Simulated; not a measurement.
# 2H-MoSSe bilayer (2H stacking) in a perpendicular field, part 3 of 3

Aim: how the 2H-MoSSe bilayer (2H stacking) screens a field along its normal, and what the field does to its bands. A positive field points along +c.

Plane-wave DFT, PBE-D3(BJ), built-in PAW.

So far, gap along the path (eV): step 3 (atoms held, field 0, start network) 0.871; step 4 (field 0.1 V/Å) 0.811; step 5 (field -0.1 V/Å) 0.925.

## Step 6: Single point, field 0.2 V/Å

The input, input.yaml:

```yaml
crystal:
  lattice:
    - [3.2142298396, 0.0, 0.0]
    - [-1.6071149198, 2.7836046947, 0.0]
    - [0.0, 0.0, 27.4580290961]
  atoms:
    - { symbol: Se, position: [0.3333333333, 0.6666666667, 0.3277729792] }
    - { symbol: Mo, position: [0.0, 0.0, 0.3900339559] }
    - { symbol: S, position: [0.3333333333, 0.6666666667, 0.4458576615] }
    - { symbol: Se, position: [0.0, 0.0, 0.5541185929] }
    - { symbol: Mo, position: [0.3333333333, 0.6666666667, 0.616359512] }
    - { symbol: S, position: [0.0, 0.0, 0.6722270208] }
kpoints:
  mp_grid: { grid: [18, 18, 1] }
  band_path:
    path: [[0, 0, 0], [0.5, 0, 0], [0.33333333, 0.33333333, 0], [0, 0, 0]]
    npoints: 16
hamiltonian:
  xc: pbe
  dispersion: d3bj
scf:
  occupations: { method: fermi_dirac, width: 0.02585 }
  convergence: { dr2_threshold: 1.0e-10 }
efield:
  axis: 3
  dipole_correction: true
  ramp_position: 0.9545
  ramp_width: 0.0856
  amplitude: 0.2
output:
  write_potential: true
  write_density: true
  volumetric_format: npy
```

On the command line:

```
$ dft run input.yaml --threads 2 --pin off --max-ram 3072MiB --backend cpu --events-out ev --progress --plain --runs-dir out
```

Numbers of over 12 decimals in the logs are rounded to 6 here.

What it wrote:

```text
[...]
Crystal: 6 atoms, lattice volume = 245.671 Å³
Basis set: ecut = 420 eV, 4867 PW (Γ)
Bands: 44, of which v1, the nominal top of the filled ones, is band 36 counted from 1 (35 counted from 0)
Symmetry: 6 space group operations
[...]
k-points: 37 of 324 (time reversal used)
[...]
k-point 0: bands = [... 32 lower, 1.4358, 1.4358, 2.0477, 2.7108, 4.6519, 4.6519, 4.9953, 4.9953, ... 4 higher]
  k-point 1: bands = [... 32 lower, 1.3698, 1.4032, 2.0782, 2.6605, 4.5825, 4.7028, 4.8012, 4.9543, ... 4 higher]
  k-point 2: bands = [... 32 lower, 1.2074, 1.3441, 2.0510, 2.5134, 4.3108, 4.5407, 4.6775, 5.0012, ... 4 higher]
  k-point 36: bands = [... 32 lower, -0.1249, 0.4433, 1.7706, 2.5645, 3.4612, 4.2584, 4.4711, 5.1512, ... 4 higher]
[key lines of the parts left out:]
SCF converged after 17 iterations
Free energy (F): -22661.263907 eV
Fermi energy:    3.061004 eV
Dipole field:    D = 0.027623 V/Å  (p = 0.037503 e·Å, saw-weighted, corrected)
```

Run time: 71 s. Hardware: 2 threads of AMD EPYC (Zen 3), shared host; peak memory 0.76 GiB.

The dipole is 0.0375 e·Å, 0.107 e·Å from its value without field, and the gap 0.748 eV.

## Step 7: Single point, field 0.3 V/Å

input.yaml: that of step 6 with these lines changed.

```diff
@@ -26,5 +26,5 @@
   dipole_correction: true
-  ramp_position: 0.9545
-  ramp_width: 0.0856
-  amplitude: 0.2
+  ramp_position: 0.9519
+  ramp_width: 0.0908
+  amplitude: 0.3
 output:
```

What it wrote:

```text
[...]
Crystal: 6 atoms, lattice volume = 245.671 Å³
Basis set: ecut = 420 eV, 4867 PW (Γ)
Bands: 44, of which v1, the nominal top of the filled ones, is band 36 counted from 1 (35 counted from 0)
Symmetry: 6 space group operations
[...]
k-points: 37 of 324 (time reversal used)
[...]
k-point 0: bands = [... 32 lower, 1.4711, 1.4711, 2.0485, 2.7374, 4.6154, 4.6154, 4.9518, 4.9518, ... 4 higher]
  k-point 1: bands = [... 32 lower, 1.4049, 1.4274, 2.0824, 2.6889, 4.5445, 4.6674, 4.7566, 4.9098, ... 4 higher]
  k-point 2: bands = [... 32 lower, 1.2420, 1.3519, 2.0537, 2.5490, 4.2623, 4.5071, 4.6404, 4.9588, ... 4 higher]
  k-point 36: bands = [... 32 lower, -0.1176, 0.4801, 1.7305, 2.5992, 3.4214, 4.2937, 4.4379, 5.1103, ... 4 higher]
[key lines of the parts left out:]
SCF converged after 17 iterations
Free energy (F): -22661.270337 eV
Fermi energy:    3.054913 eV
Dipole field:    D = 0.067096 V/Å  (p = 0.091093 e·Å, saw-weighted, corrected)
```

Wall time 70 s (2 threads); peak memory 0.76 GiB; 2.3 min of CPU time.

The dipole is 0.0911 e·Å, 0.161 e·Å from its value without field, and the gap 0.681 eV.

## Step 8: Response, atoms held

This step: plane-wave DFT, PBE-D3(BJ), built-in PAW; response to a field along the normal, atoms held.

The dipoles give the slope, and the difference of two potentials shows where the field is screened.

This step gave:

```
equivalent conductor thickness p/(ε₀AE) : 10.81 Å
distance between the outer atoms        : 9.458 Å
```

Table of dipole of the cell by applied field:

| applied field (V/Å) | dipole of the cell (e·Å) |
| --- | --- |
| -0.100 | -0.123 |
| 0.000 | -0.0695 |
| 0.100 | -0.0160 |
| 0.200 | 0.0375 |
| 0.300 | 0.0911 |

Local field over the applied field, running mean. From the potentials at -0.1 and 0.1 V/Å; running mean over 2.8 Å. The local field over applied field by z:

```csv
z (Å),local field over applied field
4.5,0.998
5.0,0.994
5.5,0.982
6.0,0.952
6.5,0.883
7.0,0.763
7.5,0.610
8.0,0.446
8.5,0.286
9.0,0.157
9.5,0.0784
10.0,0.0435
10.5,0.0314
11.0,0.0393
11.5,0.0637
12.0,0.105
12.5,0.164
13.0,0.212
13.5,0.232
14.0,0.227
14.5,0.194
15.0,0.137
15.5,0.0821
16.0,0.0493
16.5,0.0345
17.0,0.0363
17.5,0.0594
18.0,0.108
18.5,0.207
19.0,0.348
19.5,0.510
20.0,0.670
20.5,0.814
21.0,0.917
21.5,0.968
22.0,0.989
22.5,0.996
23.0,0.999
```

Electrons, planar mean, per unit field. Induced electron density against z:

z (Å), induced electron density (e/Å³ per V/Å) and a bar from the least value:
```
        5    0.00002 ############
        6    0.00019 #############
        7    0.00128 ##################
        8    0.00355 ##############################
        9    0.00083 ################
       10   -0.00071 ########
       11    0.00023 #############
       12   -0.00068 ########
       13   -0.00189 ##
       14    0.00139 ###################
       15    0.00080 ################
       16   -0.00033 ##########
       17    0.00017 #############
       18   -0.00052 #########
       19   -0.00232 
       20   -0.00215 #
       21   -0.00034 ##########
       22   -0.00004 ############
       23    0.00000 ############
```

The smaller of the gaps on the path and on the k-mesh, counted as 0 under 0.03 eV. Table of gap by applied field:

| applied field (V/Å) | gap (eV) |
| --- | --- |
| -0.100 | 0.925 |
| 0.000 | 0.871 |
| 0.100 | 0.811 |
| 0.200 | 0.748 |
| 0.300 | 0.681 |

By hand: between -0.1 and 0.1 V/Å the dipole changes by 0.1069 e·Å, a slope of 0.5343 e·Å²/V. A perfect conductor of thickness t has p = ε₀AEt, so t = 180.95 × 0.5343 / 8.947 = 10.81 Å (e/ε₀ = 180.95 V·Å, A in Å²).

The induced dipole is that of a conductor 10.81 Å thick.

## Step 9: Outcome

- gap without field: 0.871 eV
- ionisation energy, upper face: 5.84 eV
- electron affinity, upper face: 4.97 eV
- step between the vacuum levels: 1.41 eV
- equivalent conductor thickness, atoms held: 10.8 Å

**Reading.** The induced dipole equals that of a perfect conductor 10.81 Å thick, while the outer atoms lie 9.46 Å apart; an out-of-plane ε follows only once a thickness t is chosen, by 1 − 1/ε = 10.81 Å / t. The two faces differ: the vacuum level above lies 1.41 eV higher than the one below. The gap goes from 0.87 eV to 0.68 eV at 0.3 V/Å. With the field reversed the gap is 0.93 eV at -0.1 V/Å. Semilocal functionals give gaps that are too small, and excitons are not included. Spin-orbit coupling is left out, which matters for the bands of elements this heavy.

[Logs are printed without paths, hosts, clocks, repeated set-up lines and the standing remarks that a program may print on its own settings, such as how far it seeks lower states.]

[Hosts, paths, dates, database ids (printed as entryN), source tags and the programs' standing remarks are cut or masked in the printed files.]

[Maps of the electrostatic potential energy from the program leave out the sawtooth potential of an applied field or a dipole correction, so their vacuum need not be flat; planar profiles and work functions include it.]
